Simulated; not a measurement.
# Cu(111) / 1 layer Zn(0001) / Cu(111): conductance against the energy step

A convergence study of Cu(111) / 1 layer Zn(0001) / Cu(111) over the energy step.

Calculated with an electronic-structure code; plane-wave DFT, PBE, PAW files; ballistic transport by layer matching (Landauer), zero bias.

**1. Set-up**

The cell holds 9 atoms: 8 Cu and 1 Zn. Cell: a = 2.556 Å, b = 2.556 Å, c = 19.385 Å, α = 90.0°, β = 90.0°, γ = 120.0°. It derives from Cu and Zn. Regions: lead, 8 atoms (8 Cu); films, 1 atom (1 Zn). The structure is stacked along c, and the current runs across the ab planes.

**2. Rung 1**

This rung of a ladder sets the energy step to 0.038 eV. Energies from -0.27 to 0.27 eV in steps of 0.038 eV cover the slope of the Fermi function at 300 K, so the program can form a conductance.

Input file input.yaml:

```yaml
crystal:
  lattice:
    - [2.5561627297, 0.0, 0.0]
    - [-1.2780813649, 2.2137018601, 0.0]
    - [0.0, 0.0, 19.384837986]
  atoms:
    - { symbol: Cu, position: [0.0, 0.0, 0.0538332621] }
    - { symbol: Cu, position: [0.3333333333, 0.6666666667, 0.1614997864] }
    - { symbol: Cu, position: [0.6666666667, 0.3333333333, 0.2691663106] }
    - { symbol: Cu, position: [0.0, 0.0, 0.3768328349] }
    - { symbol: Zn, position: [0.3333333333, 0.6666666667, 0.5] }
    - { symbol: Cu, position: [0.6666666667, 0.3333333333, 0.6231671651] }
    - { symbol: Cu, position: [0.0, 0.0, 0.7308336894] }
    - { symbol: Cu, position: [0.3333333333, 0.6666666667, 0.8385002136] }
    - { symbol: Cu, position: [0.6666666667, 0.3333333333, 0.9461667379] }
kpoints:
  mp_grid: { grid: [14, 14, 2] }
hamiltonian:
  xc: pbe
scf:
  occupations: { method: fermi_dirac, width: 0.1 }
output:
  transmission:
    leads: [[0, 1]]
    kmesh: [22, 22]
    e_range: [-0.27, 0.27]
    de: 0.038
```

Launch:

```bash
> dft run input.yaml --threads 4 --pin off --max-ram 8192MiB --backend cpu --events-out ev --progress --plain --runs-dir out
```

Numbers of over 12 decimals in the logs are rounded to 6 here.

Output:

```text
Engine: dft, aarch64-unknown-linux-gnu
Pseudopotentials: kind: paw
Pseudopotential: Cu, paw, valence charge 19, recommended cutoff 420 eV (normal), Cu.paw
Pseudopotential: Zn, paw, valence charge 12, recommended cutoff 420 eV (normal), Zn.paw
Functional definition: PBE
  parameter kappa = 0.804
  parameter beta = 0.066725
  exchange = pbe_x(kappa = kappa, mu = beta*pi^2/3)
  correlation = pbe_c(beta = beta)
Crystal: 9 atoms, lattice volume = 109.691 Å³
Basis set: ecut = 420 eV, 2195 PW (Γ)
Bands: 99, of which v1, the nominal top of the filled ones, is band 82 counted from 1 (81 counted from 0)
Symmetry: 12 space group operations
Space group: P-3m1 (ITA 164), of the structure as read, at distance tolerance 4.8e-5 Å
k-points: 48 of 392
Non-local potential: Cu, projectors of the file, l = 0: 3, l = 1: 2, l = 2: 3, l = 3: 1
Non-local potential: Zn, projectors of the file, l = 0: 2, l = 1: 2, l = 2: 3, l = 3: 1
PAW form: soft (Blöchl's): semilocal exchange-correlation on the pseudo side does not see the compensation charge
PAW one-centre angular grid: Cu, 590 points (default); XC on 64 Gauss nodes
PAW one-centre angular grid: Zn, 590 points (default); XC on 64 Gauss nodes
Initial density: superposition of atomic densities (neutral atoms: chi_scale 0, normalization atom), corrected by the library's trained network
Initial wavefunctions: pseudopotential atomic-orbital guess
Functional: x = pbe(κ = 0.804, μ = 0.219515), c = pbe(β = 0.066725)
SCF iter   1: F=—  HF=-56320.415379 eV  |F-HF|=—  |Δ(HF+E_count)|=         —  Δρ=2.11e-3  dr2=5.38e-2  ethr=1.77e-3  ⟨swp⟩=5.1  Hψ=15808  notcnv=0  defer=123
preconditioner: auto → Kerker (q_TF=auto, 2.917 Å⁻¹)  [metal: Δε(μ)=0.010 eV  Ē_g=10.759 eV  σ=0.100 eV  W_gap=0.02  n_scr=48 (ndim 8)  ℏωp=35.5 eV  f_vac=0.000  D(μ)=2.89/eV (n_scr^D=12)]
SCF iter   2: F=—  HF=-56320.415712 eV  |F-HF|=—  |Δ(HF+E_count)|=   3.33e-4  Δρ=8.90e-4  dr2=2.64e-2  ethr=3.28e-5  ⟨swp⟩=1.4  Hψ=5732  notcnv=0  defer=142
SCF iter   3: F=—  HF=-56320.415359 eV  |F-HF|=—  |Δ(HF+E_count)|=   3.52e-4  Δρ=9.11e-4  dr2=1.10e-2  ethr=1.61e-5  ⟨swp⟩=1.0  Hψ=4381  notcnv=0  defer=142
SCF iter   4: F=—  HF=-56320.415027 eV  |F-HF|=—  |Δ(HF+E_count)|=   3.32e-4  Δρ=2.58e-4  dr2=2.66e-4  ethr=6.68e-6  ⟨swp⟩=1.0  Hψ=4383  notcnv=0  defer=142
SCF iter   5: F=—  HF=-56320.415063 eV  |F-HF|=—  |Δ(HF+E_count)|=   3.59e-5  Δρ=1.71e-4  dr2=1.18e-4  ethr=1.62e-7  ⟨swp⟩=2.1  Hψ=4805  notcnv=0  defer=142
SCF iter   6: F=—  HF=-56320.415033 eV  |F-HF|=—  |Δ(HF+E_count)|=   3.05e-5  Δρ=5.28e-5  dr2=2.74e-5  ethr=7.17e-8  ⟨swp⟩=2.0  Hψ=5035  notcnv=0  defer=142
SCF iter   7: F=—  HF=-56320.415027 eV  |F-HF|=—  |Δ(HF+E_count)|=   5.67e-6  Δρ=2.18e-5  dr2=1.15e-6  ethr=1.67e-8  ⟨swp⟩=2.0  Hψ=4688  notcnv=0  defer=142
SCF iter   8: F=—  HF=-56320.415027 eV  |F-HF|=—  |Δ(HF+E_count)|=   1.28e-8  Δρ=1.16e-5  dr2=6.63e-7  ethr=7.03e-10  ⟨swp⟩=2.2  Hψ=6287  notcnv=0  defer=142
SCF iter   9: F=-56320.415027 eV  HF=-56320.415027 eV  |F-HF|=4.50e-8  |Δ(HF+E_count)|=   8.45e-9  Δρ=7.09e-6  dr2=3.52e-8  ethr=6.10e-11  ⟨swp⟩=7.2  Hψ=17687  notcnv=0
SCF 1 converged in 9 iterations: F = -56320.415027 eV  dr2 = 3.52e-8
  greatest PAW one-centre occupation: 1.000 electrons in one spin orbital (limit 2), on the Cu atom at site 5 (counted from 0), in its partial waves of l = 0
transmission: 136 of 1300 steps passed
transmission: 261 of 1300 steps passed
[...]
transmission: 1300 of 1300 steps passed
SCF converged after 9 iterations
Free energy (F): -56320.415027 eV
Harris-Foulkes:  -56320.415027 eV  (|F-HF|=4.50e-8)
Internal energy: -56320.318103 eV  (E = F + TS)
E sigma→0 (E₀):  -56320.366565 eV
Entropy (-TS):   -0.096924 eV (-10.769 meV/atom)
Fermi energy:    15.935390 eV
--- Per-component energies (eV) ---
  E_band       = -2890.223897
  E_kinetic    = 2530.561718
  E_local      = -40086.960866  (includes V_loc(G=0)·N_el)
  E_nonlocal   = 3729.705872
  E_hartree    = 17960.561539
  E_xc         = -854.306073
  E_vxc        = -977.378759  (∫ρ·V_xc dr)
  E_paw        = -15128.214680  (= ΣΔE_a)
  E_vpaw       = -4007.261775  (= ΣTr[D̂ρ^β])
  E_aug_tail   = 0.001872  (compensation charges beyond the density's cutoff)
  E_ewald      = -24471.667485
  E_smearing   = -0.096924  (= −TS)
  E_closure    = 0.000000  (closes the sum)
  Σ components = -56320.415027   (vs F -56320.415027, Δ=0.00e0)
--- Band table (eV; the first three rows and the last of 48) ---
  k-point 0: bands = [... 78 lower, 13.9398, 14.0862, 14.0862, 14.2276, 14.2276, 14.2382, 14.3171, 14.3171, ... 13 higher]
  k-point 1: bands = [... 78 lower, 13.9370, 14.0887, 14.0887, 14.2261, 14.2261, 14.3175, 14.3175, 14.5706, ... 13 higher]
  k-point 2: bands = [... 78 lower, 13.9454, 14.0368, 14.0930, 14.2311, 14.2346, 14.3224, 14.7728, 15.0441, ... 13 higher]
  k-point 47: bands = [... 78 lower, 17.7089, 18.5838, 18.5873, 18.6334, 19.0325, 19.0700, 19.5929, 19.8409, ... 13 higher]
--- Transmission ---
  basis      : 55 plane waves across, 25 finite elements along
  points     : 52, standing for a mesh of 22 x 22
  filling    : by the input's occupations and mesh, since the crystals that have channels conduct as metals do. If one of these is a semiconductor, that mesh has misplaced its level
  energies   : 15 from -0.270000 to 0.262000 eV about the Fermi level, 0.038000 eV apart; the leads are filled to 0.000000 eV, and channels, transmission and decay are at -0.004000 eV
  crystal 0  : Cu1, at the sites [0, 1], period 2.0871 Å, over 16.70 Å; its Hamiltonian steps by up to 9.0 meV
    offset         : up to 0.0000 Å between an atom of the period and one for which it stands
    filled         : 13.1 meV under the level at which it is neutral
    channels       : 7.871901e-1 a spin
    conductance    : 1.0807e15 S/m² at 300 K; may be off by some 0.0 % by where its bands' edges are placed, 5.4 % from the k-mesh, 0.1 % from the distance to neutral
    slowest decay  : 0.0410 /Å at (0.0909, 0.0000)
  junction   : crystal 0 to crystal 0, 0.70 to 18.00 Å
    transmission   : 6.998212e-1 a spin
    conductance    : 9.5784e14 S/m² at 300 K (9.2317e14 on every other point, 9.5777e14 on every other energy)
    error estimate : 0.0 % from the energy spacing and 0.0 % from band edges of the leads and from resonances (wavevectors taken as independent; lower de), 3.9 % from the k-mesh, 0.3 % from the steps of its leads' Hamiltonians or their offsets (lay more layers), 0.1 % from the distance to neutral
    resistance     : 1.1875e-4 Ω µm² beyond half of each lead's own
```

Wall time 32 s (4 threads of Arm Neoverse N1, shared host); peak memory 0.74 GiB.

This step gave:

| Quantity | Value |
| --- | --- |
| free energy | -56320.4150 eV |
| energy at zero smearing | -56320.3666 eV |
| Fermi energy | 15.94 eV |
| cell area | 5.659 Å² |
| step of the lead's potential | 9 meV |
| ballistic conductance of the lead | 1.08e15 S/m² |
| estimated errors of the lead's conductance | 0, 5.4, 0.1 % (band edges, k-mesh, distance from neutral) |
| lead conductance per cell | 0.7893 G₀ |
| conductance of the junction | 9.58e14 S/m² |
| junction conductance per cell | 0.6995 G₀ |
| estimated errors of the junction's conductance | 0, 0, 3.9, 0.3, 0.1 % (energy step, band edges, k-mesh, leads' steps, distance from neutral) |
| area resistance that the stack adds (contact term taken off, spin by spin) | 0.1187 fΩ m² |

Per spin. Transmission, zone mean against energy, zero at the Fermi level:

```tsv
energy (eV)	transmission, zone mean
-0.270	0.667
-0.232	0.678
-0.194	0.695
-0.156	0.701
-0.118	0.702
-0.080	0.702
-0.042	0.701
-0.004	0.700
0.034	0.698
0.072	0.697
0.110	0.695
0.148	0.693
0.186	0.691
0.224	0.689
0.262	0.710
```

Per spin. Table of open channels, zone mean, lead by energy, zero at the Fermi level:

```tsv
energy (eV)	open channels, zone mean, lead
-0.270	0.800
-0.232	0.800
-0.194	0.800
-0.156	0.800
-0.118	0.800
-0.080	0.800
-0.042	0.800
-0.004	0.787
0.034	0.787
0.072	0.787
0.110	0.787
0.148	0.787
0.186	0.787
0.224	0.787
0.262	0.812
```

Transmission over k1 and k2. At -0.0040 eV from the Fermi level (the log's summary may quote the solved energy on the other side of it).

Ten even steps from '0' (0.00) to '9' (1.00):
```
9778888888779800000008
8789999999987800000000
7899999999999870000000
7899999999999987000000
7899999999999998700000
7899999999999999870000
7899999988899999987000
7899999864468999998700
8899999840004899999888
9799999840000489999979
7789999960000069999987
9979999984000048999997
8888999998400048999998
7007899999864468999998
7000789999998889999998
7000078999999999999998
7000007899999999999998
7000000789999999999998
7000000078999999999998
8000000008789999999987
9800000008977888888877
7987777778979877777789
```
Columns: k1 (b1) from -0.5 to 0.455; rows upwards: k2 (b2) from -0.5 to 0.455.

The lead's potential steps by 9 meV from period to period, small in itself. The program estimates the junction's conductance to 3.9 % from the k-mesh, 0.1 % from the leads' distance from neutral and 0.3 % from their steps.

By hand: 1/G − 1/G_lead = 1/0.9578 − 1/1.081 = 0.119 fΩ m² with G in 10¹⁵ S/m².

**3. Rung 2**

This rung of a ladder sets the energy step to 0.026 eV.

Edit input.yaml of step 2 so:

```diff
@@ -26,2 +26,2 @@
     e_range: [-0.27, 0.27]
-    de: 0.038
+    de: 0.026
```

Output:

```text
[...]
Crystal: 9 atoms, lattice volume = 109.691 Å³
Basis set: ecut = 420 eV, 2195 PW (Γ)
Bands: 99, of which v1, the nominal top of the filled ones, is band 82 counted from 1 (81 counted from 0)
Symmetry: 12 space group operations
[...]
k-points: 48 of 392
[...]
--- Transmission ---
  basis      : 55 plane waves across, 25 finite elements along
  points     : 52, standing for a mesh of 22 x 22
[...]
filled         : 13.1 meV under the level at which it is neutral
    channels       : 7.871901e-1 a spin
[...]
slowest decay  : 0.0376 /Å at (0.0909, 0.0000)
  junction   : crystal 0 to crystal 0, 0.70 to 18.00 Å
    transmission   : 7.000067e-1 a spin
[...]
resistance     : 1.1876e-4 Ω µm² beyond half of each lead's own
[key lines of the parts left out:]
SCF converged after 9 iterations
Free energy (F): -56320.415027 eV
Fermi energy:    15.935390 eV
```

Elapsed: 37 s, on 4 threads; peak memory 0.75 GiB; 2.2 min of CPU time.

This step gave:

- area resistance that the stack adds (contact term taken off, spin by spin): 0.1188 fΩ m²

Per spin. Transmission, zone mean against energy, zero at the Fermi level:

```tsv
energy (eV)	transmission, zone mean
-0.270	0.667
-0.244	0.675
-0.218	0.681
-0.192	0.695
-0.166	0.700
-0.140	0.702
-0.114	0.702
-0.088	0.702
-0.062	0.702
-0.036	0.701
-0.010	0.700
0.016	0.699
0.042	0.698
0.068	0.697
0.094	0.696
0.120	0.695
0.146	0.694
0.172	0.692
0.198	0.691
0.224	0.689
0.250	0.708
```

The conductance of the junction is 9.6e14 S/m², 0.0084 % under the 9.6e14 S/m² of the last finished run, within the error estimates, leads' steps apart, of 3.9 and 3.9 %.

**4. Rung 3**

This rung of a ladder sets the energy step to 0.013 eV.

Edit input.yaml of step 3 so:

```diff
@@ -26,2 +26,2 @@
     e_range: [-0.27, 0.27]
-    de: 0.026
+    de: 0.013
```

Output:

```text
[...]
Crystal: 9 atoms, lattice volume = 109.691 Å³
Basis set: ecut = 420 eV, 2195 PW (Γ)
Bands: 99, of which v1, the nominal top of the filled ones, is band 82 counted from 1 (81 counted from 0)
Symmetry: 12 space group operations
[...]
k-points: 48 of 392
[...]
--- Transmission ---
  basis      : 55 plane waves across, 25 finite elements along
  points     : 52, standing for a mesh of 22 x 22
[...]
filled         : 13.1 meV under the level at which it is neutral
    channels       : 7.871901e-1 a spin
[...]
slowest decay  : 0.0446 /Å at (0.0909, 0.0000)
  junction   : crystal 0 to crystal 0, 0.70 to 18.00 Å
    transmission   : 6.995945e-1 a spin
[...]
resistance     : 1.1876e-4 Ω µm² beyond half of each lead's own
[key lines of the parts left out:]
SCF converged after 9 iterations
Free energy (F): -56320.415027 eV
Fermi energy:    15.935390 eV
```

The job ended after 49 s (4 threads; peak memory 0.75 GiB).

The conductance of the junction is 9.6e14 S/m², 0 % under the 9.6e14 S/m² of the last finished run, within the error estimates, leads' steps apart, of 3.9 and 3.9 %.

**5. Rung 4**

This rung of a ladder sets the energy step to 0.0065 eV.

Edit input.yaml of step 4 so:

```diff
@@ -26,2 +26,2 @@
     e_range: [-0.27, 0.27]
-    de: 0.013
+    de: 0.0065
```

Output:

```text
[...]
Crystal: 9 atoms, lattice volume = 109.691 Å³
Basis set: ecut = 420 eV, 2195 PW (Γ)
Bands: 99, of which v1, the nominal top of the filled ones, is band 82 counted from 1 (81 counted from 0)
Symmetry: 12 space group operations
[...]
k-points: 48 of 392
[...]
--- Transmission ---
  basis      : 55 plane waves across, 25 finite elements along
  points     : 52, standing for a mesh of 22 x 22
[...]
filled         : 13.1 meV under the level at which it is neutral
    channels       : 7.871901e-1 a spin
[...]
slowest decay  : 0.0446 /Å at (0.0909, 0.0000)
  junction   : crystal 0 to crystal 0, 0.70 to 18.00 Å
    transmission   : 6.995945e-1 a spin
[...]
resistance     : 1.1876e-4 Ω µm² beyond half of each lead's own
[key lines of the parts left out:]
SCF converged after 9 iterations
Free energy (F): -56320.415027 eV
Fermi energy:    15.935390 eV
```

Elapsed: 77 s, on 4 threads; peak memory 0.73 GiB; 5 min of CPU time.

Per spin. The transmission, zone mean by energy, zero at the Fermi level:

energy (eV), transmission, zone mean and a bar from the least value:
```
   -0.270      0.667 
   -0.257      0.671 ###
   -0.244      0.675 #####
   -0.225      0.679 #########
   -0.211      0.686 #############
   -0.199      0.693 ##################
   -0.185      0.697 #####################
   -0.166      0.700 #######################
   -0.153      0.701 ########################
   -0.140      0.702 ########################
   -0.127      0.702 ########################
   -0.107      0.702 #########################
   -0.095      0.702 #########################
   -0.082      0.702 ########################
   -0.069      0.702 ########################
   -0.049      0.701 ########################
   -0.036      0.701 #######################
   -0.023      0.700 #######################
   -0.010      0.700 #######################
    0.003      0.700 #######################
    0.009      0.699 #######################
    0.022      0.699 ######################
    0.035      0.698 ######################
    0.049      0.698 ######################
    0.068      0.697 #####################
    0.081      0.697 #####################
    0.094      0.696 ####################
    0.107      0.695 ####################
    0.127      0.694 ###################
    0.140      0.694 ###################
    0.152      0.693 ##################
    0.166      0.693 ##################
    0.185      0.692 #################
    0.198      0.691 #################
    0.211      0.690 ################
    0.224      0.689 ###############
    0.243      0.706 ###########################
    0.257      0.709 #############################
    0.270      0.710 ##############################
```

The conductance of the junction is 9.6e14 S/m², 0 % under the 9.6e14 S/m² of the last finished run, within the error estimates, leads' steps apart, of 3.9 and 3.9 %.

**6. The ladder**

Times are for 4 threads of Arm Neoverse N1, shared host. The series side by side:

```tsv
no.	rung (eV)	conductance of the junction (S/m²)	area resistance that the stack adds (contact term taken off, spin by spin) (fΩ m²)	time	memory (GiB)
1	0.0065	9.58e14	0.1188	77 s	0.73
2	0.013	9.58e14	0.1188	49 s	0.75
3	0.026	9.58e14	0.1188	37 s	0.75
4	0.038	9.58e14	0.1187	32 s	0.74
```

The runs together. Table of transmission, zone mean by energy, zero at the Fermi level:

```tsv
energy (eV)	0.0065	0.013	0.026	0.038
-0.25050	0.673	0.673	0.673	0.673
-0.22450	0.679	0.679	0.679	0.681
-0.19850	0.693	0.693	0.692	0.693
-0.17250	0.699	0.699	0.699	0.698
-0.15300	0.701	0.701	0.701	0.701
-0.12700	0.702	0.702	0.702	0.702
-0.11400	0.702	0.702	0.702	0.702
-0.10750	0.702	0.702	0.702	0.702
-0.10100	0.702	0.702	0.702	0.702
-0.07500	0.702	0.702	0.702	0.702
-0.04900	0.701	0.701	0.701	0.701
-0.02300	0.700	0.700	0.700	0.700
0.00300	0.700	0.700	0.700	0.700
0.02250	0.699	0.699	0.699	0.699
0.04850	0.698	0.698	0.698	0.698
0.07450	0.697	0.697	0.697	0.697
0.10050	0.696	0.696	0.696	0.696
0.12650	0.694	0.694	0.694	0.694
0.15250	0.693	0.693	0.693	0.693
0.17200	0.692	0.692	0.692	0.692
0.19800	0.691	0.691	0.691	0.691
0.22400	0.689	0.689	0.689	0.689
0.25000	0.708	0.708	0.708	0.703
```

**7. What came out**

| Quantity | Value |
| --- | --- |
| conductance, energy step 0.038 | 0.9578×10¹⁵ S/m² |
| conductance, energy step 0.026 | 0.9578×10¹⁵ S/m² |
| conductance, energy step 0.013 | 0.9578×10¹⁵ S/m² |
| conductance, energy step 0.0065 | 0.9578×10¹⁵ S/m² |

**Reading.** Over the ladder the conductance spans 0.0084 %. Distance from the last rung (0.0065, 77 s): 0.038: 0.0084 % in 32 s; 0.026: 0 % in 37 s; 0.013: 0 % in 49 s. From 0.038 on, every rung lies within 2 % of the last, at 42 % of its time. The area resistance, a difference of two terms and so more sensitive, spans 0.119 to 0.119 fΩ m² over the rungs at advised settings. The last rung is a reference, not a proven limit, and errors from the settings that all rungs share don't show in this ladder. Zn(0001) is compressed by 4.1 % in plane to fit Cu(111).

[Logs are printed without paths, hosts, clocks, repeated set-up lines and the standing remarks that a program may print on its own settings, such as how far it seeks lower states.]

[Hosts, paths, dates, database ids (printed as entryN), source tags and the programs' standing remarks are cut or masked in the printed files.]
